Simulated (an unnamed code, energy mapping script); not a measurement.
# Spin model of CrSe2 in the CdI2 structure from collinear orders (isotropic strain to volume × 0.94), part 2 of 2

Aim: the exchange couplings of CrSe2 in the CdI2 structure from the energies of a few collinear orders, and the ordering temperature that they give.

PBEsol with U = 2.45 eV on Cr d, ortho-atomic projectors; plane waves, U on orthogonalised atomic orbitals unless named otherwise, collinear spin, no spin–orbit coupling.

So far. Step 4 (Compensated +− start in cell A (6 atoms)): The run ends antiferromagnetic, 75.25 meV a magnetic atom above the parallel order of its cell (energies taken at zero occupation width, not the printed F). Step 5 (Order 3: parallel, cell B of 6 atoms): The run ends ferromagnetic. For each magnetic atom its energy differs from the parallel run of the first cell by 1.18 meV, an error that one common reference would have brought in.

## 6. Run 4 (compensated +−; cell B, 6 atoms)

This order reverses 0 of the 6 neighbours at 3.52 Å, 2 of the 2 neighbours at 5.31 Å and 0 of the 6 neighbours at 6.10 Å, counted for an average magnetic atom.

File input.yaml:

```yaml
crystal:
  lattice:
    - [3.5225896545, 0.0, 0.0]
    - [-1.7612948272, 3.0506521284, 0.0]
    - [0.0, 0.0, 10.6156837585]
  atoms:
    - { symbol: Cr, position: [0.0, 0.0, 0.0], spin: 3.0 }
    - { symbol: Cr, position: [0.0, 0.0, 0.5], spin: -3.0 }
    - { symbol: Se, position: [0.333333333, 0.666666667, 0.132655098] }
    - { symbol: Se, position: [0.333333333, 0.666666667, 0.632655098] }
    - { symbol: Se, position: [0.666666667, 0.333333333, 0.367344902] }
    - { symbol: Se, position: [0.666666667, 0.333333333, 0.867344902] }
magnetization:
  spin_polarized: true
kpoints:
  mp_grid: { grid: [12, 12, 4] }
hamiltonian:
  xc: pbesol
  hubbard:
    sites:
      - { species: Cr, l: d, u_eff: 2.45 }
      - { site: 0, l: d, u_eff: 2.45, starting_ns: [{ spin: up, occupation_matrix: cr1_major }, { spin: down, occupation_matrix: cr1_minor }] }
      - { site: 1, l: d, u_eff: 2.45, starting_ns: [{ spin: up, occupation_matrix: cr1_minor }, { spin: down, occupation_matrix: cr1_major }] }
    projectors: ortho-atomic
    occupation_matrices:
      cr1_major:
        matrix:
          - [0.954, 0.0, 0.0, 0.0, 0.0]
          - [0.0, 0.694, 0.0, 0.0, -0.167]
          - [0.0, 0.0, 0.694, -0.167, 0.0]
          - [0.0, 0.0, -0.167, 0.84, 0.0]
          - [0.0, -0.167, 0.0, 0.0, 0.84]
      cr1_minor:
        matrix:
          - [0.084, 0.0, 0.0, 0.0, 0.0]
          - [0.0, 0.238, 0.0, 0.0, 0.106]
          - [0.0, 0.0, 0.238, 0.106, 0.0]
          - [0.0, 0.0, 0.106, 0.163, 0.0]
          - [0.0, 0.106, 0.0, 0.0, 0.163]
scf:
  occupations: { method: fermi_dirac, width: 0.03 }
output:
  eigenvalues: true
```

Command:

```console
$ dft run input.yaml --threads 4 --pin off --max-ram 8192MiB --backend cpu --events-out ev --progress --plain --runs-dir out
```

Numbers of over 12 decimals in the logs are rounded to 6 here.

The log of the run:

```text
[...]
Crystal: 6 atoms, lattice volume = 114.078 Å³
Basis set: ecut = 420 eV, 2225 PW (Γ)
Bands: 59, of which v1, the nominal top of the filled ones, is band 46 counted from 1 (45 counted from 0)
Symmetry: 12 space group operations
[...]
k-points: 69 of 576
[...]
Starting moments: Σ|m| = 6 μB on 2 of 6 sites
[...]
k-point 1 ↑: bands = [... 42 lower, 11.1575, 11.1575, 11.5931, 11.5931, 12.0908, 13.4413, 13.4413, 13.7761, ... 9 higher]
  k-point 2 ↑: bands = [... 42 lower, 11.2436, 11.2436, 11.3678, 11.4905, 11.4905, 13.4647, 13.4647, 13.7977, ... 9 higher]
  k-point 68 ↓: bands = [... 42 lower, 8.8793, 8.8793, 9.1639, 10.3404, 10.3404, 12.8223, 12.8223, 14.0353, ... 9 higher]
Occupation matrices written to <dir>
[key lines of the parts left out:]
SCF converged after 14 iterations
Magnetization: 0.0000 μB (46.0000 up, 46.0000 down)
Free energy (F): -28394.212162 eV
Fermi energy:    10.840418 eV
```

It took 9.9 s on 4 threads of Arm Neoverse V1, shared host; peak memory 0.97 GiB.

The run ends antiferromagnetic, 0.52 meV a magnetic atom above the parallel order of its cell (energies taken at zero occupation width, not the printed F).

## 7. Run 5 (parallel; cell C, 6 atoms)

The parallel order again, as the reference for this cell.

This run holds the same structure in another cell (b 3.523 → 6.101 Å, c 10.616 → 6.370 Å, α 90.0 → 118.6°, β 90.0 → 106.1°, γ 120.0 → 90.0°).

File input.yaml:

```yaml
crystal:
  lattice:
    - [-3.5225896545, 0.0, 0.0]
    - [0.0, 6.1013042567, 0.0]
    - [1.7612948272, -3.0506521284, -5.3078418792]
  atoms:
    - { symbol: Cr, position: [0.0, 0.0, 0.0], spin: 3.0 }
    - { symbol: Cr, position: [0.5, 0.5, 0.0], spin: 3.0 }
    - { symbol: Se, position: [0.867344903, 0.200678236, 0.734689805] }
    - { symbol: Se, position: [0.367344903, 0.700678236, 0.734689805] }
    - { symbol: Se, position: [0.132655097, 0.799321764, 0.265310195] }
    - { symbol: Se, position: [0.632655097, 0.299321764, 0.265310195] }
magnetization:
  spin_polarized: true
kpoints:
  mp_grid: { grid: [11, 7, 11] }
hamiltonian:
  xc: pbesol
  hubbard:
    sites:
      - { species: Cr, l: d, u_eff: 2.45 }
      - { site: 0, l: d, u_eff: 2.45, starting_ns: [{ spin: up, occupation_matrix: cr1_major }, { spin: down, occupation_matrix: cr1_minor }] }
      - { site: 1, l: d, u_eff: 2.45, starting_ns: [{ spin: up, occupation_matrix: cr1_major }, { spin: down, occupation_matrix: cr1_minor }] }
    projectors: ortho-atomic
    occupation_matrices:
      cr1_major:
        matrix:
          - [0.954, 0.0, 0.0, 0.0, 0.0]
          - [0.0, 0.694, 0.0, 0.0, -0.167]
          - [0.0, 0.0, 0.694, -0.167, 0.0]
          - [0.0, 0.0, -0.167, 0.84, 0.0]
          - [0.0, -0.167, 0.0, 0.0, 0.84]
      cr1_minor:
        matrix:
          - [0.084, 0.0, 0.0, 0.0, 0.0]
          - [0.0, 0.238, 0.0, 0.0, 0.106]
          - [0.0, 0.0, 0.238, 0.106, 0.0]
          - [0.0, 0.0, 0.106, 0.163, 0.0]
          - [0.0, 0.106, 0.0, 0.0, 0.163]
scf:
  occupations: { method: fermi_dirac, width: 0.03 }
output:
  eigenvalues: true
```

The log of the run:

```text
[...]
Crystal: 6 atoms, lattice volume = 114.078 Å³
Basis set: ecut = 420 eV, 2219 PW (Γ)
Bands: 59, of which v1, the nominal top of the filled ones, is band 46 counted from 1 (45 counted from 0)
Symmetry: 8 space group operations
[...]
k-points: 234 of 847
[...]
Starting moments: Σ|m| = 6 μB on 2 of 6 sites
[...]
k-point 1 ↑: bands = [... 42 lower, 9.3849, 9.4173, 9.7368, 9.9393, 10.4239, 11.7117, 11.7121, 12.4337, ... 9 higher]
  k-point 2 ↑: bands = [... 42 lower, 9.3582, 9.3834, 9.6923, 9.7606, 10.2464, 11.5869, 11.5871, 11.9471, ... 9 higher]
  k-point 233 ↓: bands = [... 42 lower, 9.9136, 10.4382, 12.9308, 12.9894, 14.0707, 14.1990, 14.3823, 14.4253, ... 9 higher]
Occupation matrices written to <dir>
[key lines of the parts left out:]
SCF converged after 14 iterations
Magnetization: 4.9494 μB (48.4747 up, 43.5253 down)
Free energy (F): -28394.214194 eV
Fermi energy:    10.796081 eV
```

Elapsed: 59 s, on 4 threads; peak memory 2.4 GiB; 3.9 min of CPU time.

The run ends ferromagnetic. For each magnetic atom its energy differs from the parallel run of the first cell by 1.02 meV, an error that one common reference would have brought in.

## 8. Run 6 (compensated +−; cell C, 6 atoms)

This order reverses 4 of the 6 neighbours at 3.52 Å, 2 of the 2 neighbours at 5.31 Å and 4 of the 6 neighbours at 6.10 Å, counted for an average magnetic atom.

input.yaml: that of step 7 with these lines changed.

```diff
@@ -7,3 +7,3 @@
     - { symbol: Cr, position: [0.0, 0.0, 0.0], spin: 3.0 }
-    - { symbol: Cr, position: [0.5, 0.5, 0.0], spin: 3.0 }
+    - { symbol: Cr, position: [0.5, 0.5, 0.0], spin: -3.0 }
     - { symbol: Se, position: [0.867344903, 0.200678236, 0.734689805] }
@@ -22,3 +22,3 @@
       - { site: 0, l: d, u_eff: 2.45, starting_ns: [{ spin: up, occupation_matrix: cr1_major }, { spin: down, occupation_matrix: cr1_minor }] }
-      - { site: 1, l: d, u_eff: 2.45, starting_ns: [{ spin: up, occupation_matrix: cr1_major }, { spin: down, occupation_matrix: cr1_minor }] }
+      - { site: 1, l: d, u_eff: 2.45, starting_ns: [{ spin: up, occupation_matrix: cr1_minor }, { spin: down, occupation_matrix: cr1_major }] }
     projectors: ortho-atomic
```

The log of the run:

```text
[...]
Crystal: 6 atoms, lattice volume = 114.078 Å³
Basis set: ecut = 420 eV, 2219 PW (Γ)
Bands: 59, of which v1, the nominal top of the filled ones, is band 46 counted from 1 (45 counted from 0)
Symmetry: 4 space group operations
[...]
k-points: 234 of 847
[...]
Starting moments: Σ|m| = 6 μB on 2 of 6 sites
[...]
k-point 1 ↑: bands = [... 42 lower, 9.9405, 10.3774, 11.5915, 11.5929, 12.2648, 12.7503, 13.0830, 13.4534, ... 9 higher]
  k-point 2 ↑: bands = [... 42 lower, 9.9164, 10.1805, 11.4696, 11.4699, 11.7066, 12.8947, 13.1416, 13.4391, ... 9 higher]
  k-point 233 ↓: bands = [... 42 lower, 9.4700, 9.5568, 9.8756, 10.3659, 10.5733, 12.6685, 13.0800, 13.8799, ... 9 higher]
Occupation matrices written to <dir>
[key lines of the parts left out:]
SCF converged after 15 iterations
Magnetization: 0.0000 μB (46.0000 up, 46.0000 down)
Free energy (F): -28394.039909 eV
Fermi energy:    10.841122 eV
```

Run time: 65 s. Hardware: 4 threads; peak memory 2.4 GiB.

The run ends antiferromagnetic, 87.56 meV a magnetic atom above the parallel order of its cell (energies taken at zero occupation width, not the printed F).

## 9. Parallel start in cell D (9 atoms)

The parallel order again, as the reference for this cell.

File input.yaml:

```yaml
crystal:
  lattice:
    - [0.0, 0.0, -5.3078418792]
    - [0.0, 6.1013042567, 0.0]
    - [5.2838844817, -3.0506521284, 0.0]
  atoms:
    - { symbol: Cr, position: [0.0, 0.0, 0.0], spin: 3.0 }
    - { symbol: Cr, position: [0.0, 0.333333333, 0.666666667], spin: 3.0 }
    - { symbol: Cr, position: [0.0, 0.666666667, 0.333333333], spin: 3.0 }
    - { symbol: Se, position: [0.734689805, 0.333333333, 0.0] }
    - { symbol: Se, position: [0.734689805, 0.666666667, 0.666666666] }
    - { symbol: Se, position: [0.734689805, 0.0, 0.333333333] }
    - { symbol: Se, position: [0.265310195, 0.333333333, 0.333333334] }
    - { symbol: Se, position: [0.265310195, 0.666666667, 0.0] }
    - { symbol: Se, position: [0.265310195, 0.0, 0.666666667] }
magnetization:
  spin_polarized: true
kpoints:
  mp_grid: { grid: [7, 7, 7] }
hamiltonian:
  xc: pbesol
  hubbard:
    sites:
      - { species: Cr, l: d, u_eff: 2.45 }
      - { site: 0, l: d, u_eff: 2.45, starting_ns: [{ spin: up, occupation_matrix: cr1_major }, { spin: down, occupation_matrix: cr1_minor }] }
      - { site: 1, l: d, u_eff: 2.45, starting_ns: [{ spin: up, occupation_matrix: cr1_major }, { spin: down, occupation_matrix: cr1_minor }] }
      - { site: 2, l: d, u_eff: 2.45, starting_ns: [{ spin: up, occupation_matrix: cr1_major }, { spin: down, occupation_matrix: cr1_minor }] }
    projectors: ortho-atomic
    occupation_matrices:
      cr1_major:
        matrix:
          - [0.954, 0.0, 0.0, 0.0, 0.0]
          - [0.0, 0.694, 0.0, 0.0, -0.167]
          - [0.0, 0.0, 0.694, -0.167, 0.0]
          - [0.0, 0.0, -0.167, 0.84, 0.0]
          - [0.0, -0.167, 0.0, 0.0, 0.84]
      cr1_minor:
        matrix:
          - [0.084, 0.0, 0.0, 0.0, 0.0]
          - [0.0, 0.238, 0.0, 0.0, 0.106]
          - [0.0, 0.0, 0.238, 0.106, 0.0]
          - [0.0, 0.0, 0.106, 0.163, 0.0]
          - [0.0, 0.106, 0.0, 0.0, 0.163]
scf:
  occupations: { method: fermi_dirac, width: 0.03 }
output:
  eigenvalues: true
```

The log of the run:

```text
[...]
Crystal: 9 atoms, lattice volume = 171.117 Å³
Basis set: ecut = 420 eV, 3359 PW (Γ)
Bands: 89, of which v1, the nominal top of the filled ones, is band 69 counted from 1 (68 counted from 0)
Symmetry: 36 space group operations
[...]
k-points: 44 of 343
[...]
Starting moments: Σ|m| = 9 μB on 3 of 9 sites
[...]
k-point 1 ↑: bands = [... 65 lower, 9.2541, 9.2892, 9.3860, 10.0160, 10.0858, 10.7315, 10.8988, 11.2978, ... 16 higher]
  k-point 2 ↑: bands = [... 65 lower, 9.2350, 9.4102, 9.5098, 9.5890, 9.6825, 10.5627, 10.5707, 10.7828, ... 16 higher]
  k-point 43 ↓: bands = [... 65 lower, 9.9509, 13.1014, 13.1014, 13.1354, 14.1609, 14.2552, 14.2552, 14.3348, ... 16 higher]
Occupation matrices written to <dir>
[key lines of the parts left out:]
SCF converged after 15 iterations
Magnetization: 7.4908 μB (72.7454 up, 65.2546 down)
Free energy (F): -42591.325807 eV
Fermi energy:    10.790360 eV
```

Wall time 37 s (4 threads); peak memory 1.4 GiB; 2.3 min of CPU time.

The run ends ferromagnetic. For each magnetic atom its energy differs from the parallel run of the first cell by -0.78 meV, an error that one common reference would have brought in.

## 10. Order 8: uncompensated ++−, cell D of 9 atoms

This order reverses 4 of the 6 neighbours at 3.52 Å, 0 of the 2 neighbours at 5.31 Å and 0 of the 6 neighbours at 6.10 Å, counted for an average magnetic atom.

input.yaml: that of step 9 with these lines changed.

```diff
@@ -8,3 +8,3 @@
     - { symbol: Cr, position: [0.0, 0.333333333, 0.666666667], spin: 3.0 }
-    - { symbol: Cr, position: [0.0, 0.666666667, 0.333333333], spin: 3.0 }
+    - { symbol: Cr, position: [0.0, 0.666666667, 0.333333333], spin: -3.0 }
     - { symbol: Se, position: [0.734689805, 0.333333333, 0.0] }
@@ -26,3 +26,3 @@
       - { site: 1, l: d, u_eff: 2.45, starting_ns: [{ spin: up, occupation_matrix: cr1_major }, { spin: down, occupation_matrix: cr1_minor }] }
-      - { site: 2, l: d, u_eff: 2.45, starting_ns: [{ spin: up, occupation_matrix: cr1_major }, { spin: down, occupation_matrix: cr1_minor }] }
+      - { site: 2, l: d, u_eff: 2.45, starting_ns: [{ spin: up, occupation_matrix: cr1_minor }, { spin: down, occupation_matrix: cr1_major }] }
     projectors: ortho-atomic
```

The log of the run:

```text
[...]
Crystal: 9 atoms, lattice volume = 171.117 Å³
Basis set: ecut = 420 eV, 3359 PW (Γ)
Bands: 89, of which v1, the nominal top of the filled ones, is band 69 counted from 1 (68 counted from 0)
Symmetry: 12 space group operations
[...]
k-points: 44 of 343
[...]
Starting moments: Σ|m| = 9 μB on 3 of 9 sites
[...]
k-point 1 ↑: bands = [... 65 lower, 9.5086, 9.6289, 10.4449, 10.5743, 11.1796, 11.4620, 12.2206, 12.2478, ... 16 higher]
  k-point 2 ↑: bands = [... 65 lower, 9.5030, 9.6065, 10.1526, 10.5156, 10.5231, 11.0324, 11.9688, 12.3262, ... 16 higher]
  k-point 43 ↓: bands = [... 65 lower, 9.9344, 10.2571, 10.3159, 10.8577, 12.6879, 12.9688, 13.4822, 13.8261, ... 16 higher]
Occupation matrices written to <dir>
[key lines of the parts left out:]
SCF converged after 15 iterations
Magnetization: 2.5432 μB (70.2716 up, 67.7284 down)
Free energy (F): -42591.076511 eV
Fermi energy:    10.848623 eV
```

Run time: 32 s. Hardware: 4 threads; peak memory 1.4 GiB.

The run ends ferrimagnetic, 84.15 meV a magnetic atom above the parallel order of its cell (energies taken at zero occupation width, not the printed F).

## 11. Mapping onto a Heisenberg model

Each energy difference is a sum of couplings weighted by the pairs that the order reverses. A few near shells are fitted to the differences by least squares. Energies are those extrapolated to zero occupation width, not the free energies F.

Energies from the parallel order of the same cell:

| order | atoms | energy (meV a magnetic atom) | moments (μB) | moments kept as typed | opposed neighbours at 3.52, 5.31, 6.10 Å |
| --- | --- | --- | --- | --- | --- |
| parallel in cell A | 6 | 0.00 | 2.79 | yes | 0, 0, 0 |
| compensated +− in cell A | 6 | 75.25 | 2.75 | yes | 4, 0, 4 |
| parallel in cell B | 6 | 0.00 | 2.79 | yes | 0, 0, 0 |
| compensated +− in cell B | 6 | 0.52 | 2.86 | yes | 0, 2, 0 |
| parallel in cell C | 6 | 0.00 | 2.78 | yes | 0, 0, 0 |
| compensated +− in cell C | 6 | 87.56 | 2.74 | yes | 4, 2, 4 |
| parallel in cell D | 9 | 0.00 | 2.79 | yes | 0, 0, 0 |
| uncompensated ++− in cell D | 9 | 84.15 | 2.70 to 2.75 | yes | 4, 0, 0 |

The Heisenberg fit (each pair counts twice, positive J is ferromagnetic):

```csv
pair,distance (Å),neighbours,J (meV)
Cr–Cr,3.52,6,10.5
Cr–Cr,5.31,2,1.11
Cr–Cr,6.10,6,-0.621
```

These orders cannot tell some unfitted shells from fitted ones: the value at 3.52 Å holds J(3.52) + J(7.05) + 2 J(8.82), the value at 5.31 Å holds J(5.31) + 6 J(8.82) and the value at 6.10 Å holds J(6.10) − J(7.05) − 2 J(8.82); other unfitted shells add to the values wholly or in part.

Adding the shell at 6.37 Å gives 11, 2.3, -1.1 and -0.37 meV and a mean-field temperature of 473 K, an exact solve that tests nothing.

In mean field these couplings order at 477 K, at q = 0 (the pattern repeats with the chemical cell).

## 12. Finite temperature

Mean field ignores fluctuations and overstates the ordering temperature, so the model is also sampled. The heat capacity peaks where order sets in.

Classical unit spins with these couplings on 12×12×8 copies of a cell that holds the lowest order (1152 spins), heat-bath sweeps, cooled from random directions, 897 sweeps to settle and 2691 measured at each temperature, averaged over 4 runs.

```csv
T (K),order along the lowest pattern,net moment,heat capacity (k_B a spin)
57.2,0.92,0.92,1.06
97.8,0.87,0.87,1.07
159,0.77,0.77,1.20
199,0.68,0.68,1.30
240,0.58,0.58,1.58
281,0.39,0.39,1.97
301,0.25,0.25,1.92
342,0.12,0.12,1.16
382,0.09,0.09,0.80
423,0.07,0.07,0.63
484,0.06,0.06,0.46
524,0.05,0.05,0.38
```

The smoothed heat capacity peaks at 282 K.

## 13. Comparison

The first set of orders, under PBEsol+U (2.45 eV), isotropic strain to volume × 1, took 23 min of CPU time summed over its finished orders (seed run apart), these 19 min.

```
                                  quantity  this set  first set
J at 3.52 Å (3.60 Å in the first set), meV      10.5       10.4
J at 5.31 Å (5.42 Å in the first set), meV      1.11      -1.30
J at 6.10 Å (6.23 Å in the first set), meV    -0.621     -0.153
       ordering temperature, mean field, K       477        498
        heat-capacity peak, Monte Carlo, K       282        307
```

The leading coupling stays at 10.5 meV, as the two sets treat the shell nearly alike.

## 14. Summary of results

| Quantity | Value |
| --- | --- |
| lowest order tried | parallel |
| largest fitted value (a combination of shells), Cr–Cr at 3.52 Å | 10.5 meV |
| ordering temperature, mean field | 477 K |
| heat-capacity peak, Monte Carlo | 282 K |

In words: Of the orders tried, CrSe2 in the CdI2 structure (isotropic strain to volume × 0.94) prefers parallel moments under PBEsol+U (2.45 eV), and the heat capacity of the fitted model peaks near 282 K (Monte Carlo, classical spins). The margin is only 0.52 meV a magnetic atom, within reach of the numerical errors of such runs. The largest fitted value is 11 meV, at 3.52 Å. It is a combination of shells that these orders cannot split, so neither its size nor its sign can be laid on that pair alone. The orders also reverse pairs at 6.37 and 7.05 Å, which are not fitted, so the fitted values hold their part too. With 4 differences for 3 couplings the fit misses by 3.9 meV at most, a small part of the spread. In the fitted orders moments change by up to 3.3 % against the parallel run of the same cell, so their size stays put. Every order is gapless on its mesh at this level. In a metal exchange reaches farther, and a short model of fixed moments is less apt; where the compound is in fact an insulator, these couplings come from a wrongly metallic state. Monte Carlo puts the peak at 0.59 of the mean-field temperature, since mean field leaves out fluctuations. In tests on simple cubic and body-centred models such peaks lay 5 to 6 % under the bulk value. The cell was built from a prototype and relaxed before the change was imposed without further relaxation; a distortion that needs a larger cell, or another structure that the compound may prefer, is not captured.

[Logs and program files are shortened in this print: banners, set-up blocks, solver, clock and traceback lines can be left out without a mark of their own.]

[Logs are printed without paths, hosts, clocks, repeated set-up lines and the standing remarks that a program may print on its own settings, such as how far it seeks lower states.]

[Hosts, paths, dates, database ids (printed as entryN), source tags and the programs' standing remarks are cut or masked in the printed files.]

[Where a cell is said to come from a database of computed structures, the database is the Materials Project.]
